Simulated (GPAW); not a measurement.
Consider zinc-blende (ZnSe)1-x(BeSe)x, x = 0.25.

```xyz
16
Lattice="0.0000 5.5358 5.5358 5.5358 0.0000 5.5358 5.5358 5.5358 0.0000" Properties=species:S:1:pos:R:3 pbc="T T T"
Zn   11.0603    5.5395    5.5353
Se    1.4997    1.3829    1.3785
Be    2.7746    2.7707    0.0053
Se    4.0855    4.0863    1.3232
Be    2.7711    5.5348    8.2953
Se    4.0809    1.3158    4.0766
Zn    5.5417    2.7698    2.7726
Se    7.0416    4.1504    4.1523
Zn    0.0093    2.7625    2.7699
Se    1.3968    4.1576    4.1551
Zn    2.7800    5.5443    2.7686
Se    4.0873    6.9907    4.2226
Zn    2.7808    2.7644    5.5348
Se    4.0853    4.2104    6.9904
Zn    5.5287    5.5216    5.5294
Se    6.9222    6.9135    6.9121
```

Absorber: atom 4, with 1 Be at 2.28 Å and 3 Zn at 2.43 Å (distorted tetrahedral). Method: GPAW, LDA, excited-electron core hole (neutral cell), 16-atom cell with 7.8 Å between holes, 4×4×4 k points, dipole transitions, Gaussian full width 2.33 eV up to 4 eV, rising linearly to 3.5 eV at 25 eV.

Question: Where do the maxima of the Se K edge fall?

Main maxima up to 27 eV above the zero (height): 4.6 eV (1.53) and 15.2 eV (0.88). A K edge sees empty p states on the absorber. 

The Se K spectrum (energy from the bottom of the conduction band, which holds the excited electron; intensity scaled to a mean of 1 over the first 20 eV):

```csv
E (eV),intensity
-2.0,0.00
-1.5,0.01
-1.0,0.02
-0.5,0.06
0.0,0.16
0.5,0.33
1.0,0.57
1.5,0.83
2.0,1.06
2.5,1.21
3.0,1.31
3.5,1.40
4.0,1.49
4.5,1.53
5.0,1.52
5.5,1.49
6.0,1.48
6.5,1.48
7.0,1.47
7.5,1.42
8.0,1.32
8.5,1.21
9.0,1.09
9.5,0.96
10.0,0.82
10.5,0.72
11.0,0.66
11.5,0.65
12.0,0.68
12.5,0.73
13.0,0.78
13.5,0.83
14.0,0.85
14.5,0.87
15.0,0.88
15.5,0.88
16.0,0.87
16.5,0.87
17.0,0.86
17.5,0.86
18.0,0.86
18.5,0.85
19.0,0.83
19.5,0.80
20.0,0.78
20.5,0.77
21.0,0.77
21.5,0.79
22.0,0.82
22.5,0.84
23.0,0.85
23.5,0.86
24.0,0.85
24.5,0.84
25.0,0.84
25.5,0.85
26.0,0.88
26.5,0.91
27.0,0.93
27.5,0.95
28.0,0.94
```

The script folds with a Gaussian, whereas the core hole's own line is a Lorentzian, so the onset is too steep and the first peak too high. Lifetime broadening is put in by hand, and intensities beyond about 20 eV depend on it and on the partial waves.

What the underlying runs cost (GPAW, LDA, BeZn3Se4, 16 atoms, k-mesh 3×3×3, cutoff 400 eV), all on 4 MPI ranks of Arm Neoverse N1, shared host:

| run | spectrum's k-mesh | empty bands | core hole | wall time |
| --- | --- | --- | --- | --- |
| SCF | – | – | – | 2.1 min |
| core-level spectrum | 4×4×4 | 174 | XCH | 13 min |

[Banner, clock and machine lines of the logs are left out without a mark of their own.]

[Logs are printed without paths, hosts, clocks, repeated set-up lines and the standing remarks that a program may print on its own settings, such as how far it seeks lower states.]

[Hosts, paths, dates, database ids (printed as entryN), source tags and the programs' standing remarks are cut or masked in the printed files.]

[Lists of maxima count a maximum above −3 eV only where it reaches 4 % of the highest in the window and stands out from its surroundings by 2 % of it (1.5 % where it reaches 55 %); shoulders and weaker maxima are passed over, and of the rest the first, up to two pre-edge ones and the few strongest are named.]
